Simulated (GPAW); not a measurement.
# The basis that the transmission of a Pd chain with one Au atom in line needs, part 2 of 2

Aim: T(E), conductance and thermopower of a Pd chain with one Au atom in line, and what cheaper settings cost in accuracy.

GPAW 26.7.0; GPAW LCAO, PAW setups; Landauer transmission from Green's functions with principal layers (ASE), zero bias.

So far, transmission at the Fermi level (one spin): step 2 (GPAW, dzp, PBE, GPAW) 2.94; step 3 (basis szp(dzp), PBE, GPAW) 2.99; step 4 (basis sz(dzp), PBE, GPAW) 3.01; step 5 (RPBE) 2.90.

**8. Smearing 0.3**

Smearing helps the SCF of a metal converge, but it blurs occupations at band edges near the Fermi level.

This step: GPAW LCAO, PAW setups; Landauer transmission from Green's functions with principal layers (ASE), zero bias (GPAW 26.7.0).

run.py reads:

```python
import json
import numpy as np
from ase import Atoms
from ase.transport.calculators import TransportCalculator
from gpaw import GPAW, FermiDirac
from gpaw.lcao.tools import get_lcao_hamiltonian
from scipy.linalg import eigh

# The junction with lead layers at both ends, along the third cell vector
device = Atoms(
    ['Pd', 'Pd', 'Pd', 'Pd', 'Pd', 'Pd', 'Pd', 'Au', 'Pd', 'Pd', 'Pd', 'Pd', 'Pd', 'Pd', 'Pd'],
    positions=[
        [4.50000, 4.50000, 1.25000],
        [4.50000, 4.50000, 3.75000],
        [4.50000, 4.50000, 6.25000],
        [4.50000, 4.50000, 8.75000],
        [4.50000, 4.50000, 11.25000],
        [4.50000, 4.50000, 13.75000],
        [4.50000, 4.50000, 16.25000],
        [4.50000, 4.50000, 18.76940],
        [4.50000, 4.50000, 21.28880],
        [4.50000, 4.50000, 23.78880],
        [4.50000, 4.50000, 26.28880],
        [4.50000, 4.50000, 28.78880],
        [4.50000, 4.50000, 31.28880],
        [4.50000, 4.50000, 33.78880],
        [4.50000, 4.50000, 36.28880]],
    cell=[[9.0, 0.0, 0.0], [0.0, 9.0, 0.0], [0.0, 0.0, 37.5388]],
    pbc=True)

# One principal layer of the lead: the first 5 atoms of the device
lead = Atoms(
    ['Pd', 'Pd', 'Pd', 'Pd', 'Pd'],
    positions=[
        [4.50000, 4.50000, 1.25000],
        [4.50000, 4.50000, 3.75000],
        [4.50000, 4.50000, 6.25000],
        [4.50000, 4.50000, 8.75000],
        [4.50000, 4.50000, 11.25000]],
    cell=[[9.0, 0.0, 0.0], [0.0, 9.0, 0.0], [0.0, 0.0, 12.5]],
    pbc=True)

settings = dict(mode='lcao', basis='dzp', xc='PBE', h=0.2,
                occupations=FermiDirac(0.3), maxiter=250,
                mixer=dict(beta=0.1, nmaxold=8, weight=100.0),
                convergence=dict(density=0.0001))
energies = np.arange(-2, 2 + 1e-9, 0.05)
eta = 0.0001
n1, n2 = 1, 1
# k and -k transmit alike, so half of the mesh across the current serves
mesh = [(i, j) for i in range(n1) for j in range(n2) if (i, j) <= (-i % n1, -j % n2)]
weights = np.array([1 if (i, j) == (-i % n1, -j % n2) else 2 for i, j in mesh]) / (n1 * n2)

# [... helper functions left out ...]
fermi_lead = ground_state(lead, (1, 1, 9), 'lead.txt')
fermi_device = ground_state(device, (1, 1, 2), 'device.txt')
# [... loop over the mesh left out, but for ...]
        # Shift the lead onto the potential of the device's first layer
        shift = ((H[:, 0, 0] - H0[:, 0, 0]) / S0[0, 0]).real.mean()
# [...]
kT = 8.617333e-5 * 300
bias = [0.1, 0.2, 0.5, 1.0, 1.5, 2.0]
# [... integrals and printing left out ...]
```

On the command line:

```sh
$ OMP_NUM_THREADS=1 OPENBLAS_NUM_THREADS=1 python run.py
```

Log:

```text
basis functions: device 393, principal layer 135
Fermi level: lead -3.9087 eV, device -3.9248 eV; lead shifted by -0.0011 eV
largest coupling past the next layer 1.08e-04 eV, largest misfit of the first layer 0.011 eV
  E-E_F (eV)   T (one spin)  [channel counts left out]
    -2.000    2.1698e+00
    -1.950    2.1882e+00
    -1.900    2.2049e+00
    -1.850    2.2207e+00
    -1.800    2.2359e+00
    -1.750    2.2507e+00
    -1.700    2.2649e+00
    -1.650    2.2776e+00
    -1.600    2.2871e+00
    -1.550    2.2903e+00
    -1.500    2.2805e+00
    -1.450    2.2414e+00
    -1.400    2.1174e+00
    -1.350    1.7022e+00
    -1.300    1.9757e+00
    -1.250    2.5369e+00
[...]
1.650    9.0914e-01
     1.700    9.1376e-01
     1.750    9.1814e-01
     1.800    9.2231e-01
     1.850    9.2626e-01
     1.900    9.3001e-01
     1.950    9.3357e-01
     2.000    9.3695e-01
conductance at 300 K: 0.85809 G0 a cell; thermopower 50.45 uV/K
current from the zero-bias T(E) at 0.1 V: 7.0186 uA
current from the zero-bias T(E) at 0.2 V: 15.958 uA
current from the zero-bias T(E) at 0.5 V: 52.617 uA
current from the zero-bias T(E) at 1.0 V: 119.63 uA
current from the zero-bias T(E) at 1.5 V: 185.93 uA
current from the zero-bias T(E) at 2.0 V: 256.43 uA
```

Elapsed: 4.1 min, on 1 thread of Arm Neoverse V1, shared host; peak memory 1.6 GiB.

The run finished with changed settings (width = 0.3); it serves as a test.

The two runs compared:

| quantity | this run | sound run | difference |
| --- | --- | --- | --- |
| conductance (G₀) | 0.85809 | 2.8679 | -2.01 |
| largest coupling past the next principal layer (eV) | 1.077e-4 | 1.071e-4 | 5.7e-7 |
| largest misfit of the first principal layer (eV) | 0.010744 | 0.053825 | -0.0431 |
| shift that aligns the lead (eV) | -0.0011308 | -0.0015397 | 4.1e-4 |
| transmission at the Fermi level (one spin) | 0.70333 | 2.9365 | -2.23 |

One result that differs is the transmission at the Fermi level (one spin), 0.703 against 2.94.

**9. Another change of settings**

A last run, with other settings again.

run.py, as its differences from that of step 8:

```diff
@@ -30,12 +30,9 @@
 
-# One principal layer of the lead: the first 5 atoms of the device
+# One principal layer of the lead: the first 2 atoms of the device
 lead = Atoms(
-    ['Pd', 'Pd', 'Pd', 'Pd', 'Pd'],
+    ['Pd', 'Pd'],
     positions=[
         [4.50000, 4.50000, 1.25000],
-        [4.50000, 4.50000, 3.75000],
-        [4.50000, 4.50000, 6.25000],
-        [4.50000, 4.50000, 8.75000],
-        [4.50000, 4.50000, 11.25000]],
-    cell=[[9.0, 0.0, 0.0], [0.0, 9.0, 0.0], [0.0, 0.0, 12.5]],
+        [4.50000, 4.50000, 3.75000]],
+    cell=[[9.0, 0.0, 0.0], [0.0, 9.0, 0.0], [0.0, 0.0, 5.0]],
     pbc=True)
@@ -43,3 +40,3 @@
 settings = dict(mode='lcao', basis='dzp', xc='PBE', h=0.2,
-                occupations=FermiDirac(0.3), maxiter=250,
+                occupations=FermiDirac(0.1), maxiter=100,
                 mixer=dict(beta=0.1, nmaxold=8, weight=100.0),
```

Log:

```text
LinAlgError: The leading minor of order 33 of B is not positive definite. The factorization of B could not be completed and no eigenvalues or eigenvectors were computed.
```

It took 4 min on 1 thread; peak memory 1.5 GiB.

The run ended with an error.

The program's message: “LinAlgError: The leading minor of order 33 of B is not positive definite. The factorization of B could not be completed and no eigenvalues or eigenvectors were computed.”

The change that led to it: n_lead = 2 and period = 5.0.

**10. What came out**

* conductance: 2.87 G₀
* transmission at the Fermi level, mean of the spins: 2.94

In the dzp basis the junction conducts 2.87 G₀ at 300 K, with T = 2.94 a spin at the Fermi level; the sz basis reaches that conductance within 10 %. At the Fermi level the three most open eigenchannels pass 0.99, 0.84 and 0.84. Measured against the first run (dzp), the nearest curve is that of dzp-RPBE (r.m.s. 0.064) and the farthest that of szp (0.44). Over the compared runs wall time goes from 170 s (sz) to 282 s (dzp-RPBE), on a shared host. The geometry was built from estimated bond lengths and not relaxed, so the numbers describe this model structure. The run had no spin polarisation, so a magnetic state, which chains and small molecules with open shells often have, wasn't tested. Spin-orbit coupling is left out, which matters for the heavy atoms here. An evenly spaced straight chain is an idealisation: free chains tend to dimerise, zigzag or, where a band edge lies near the Fermi level, turn magnetic. The currents use the zero-bias T(E) throughout, which holds only while the bias is small against the distance to the nearest feature. The thermopower isn't quoted: it samples T(E) farther from the Fermi level than the conductance does, and the energy grid wasn't tested for it.

[Logs are printed without paths, hosts, clocks, repeated set-up lines and the standing remarks that a program may print on its own settings, such as how far it seeks lower states.]

[Hosts, paths, dates, database ids (printed as entryN), source tags and the programs' standing remarks are cut or masked in the printed files.]
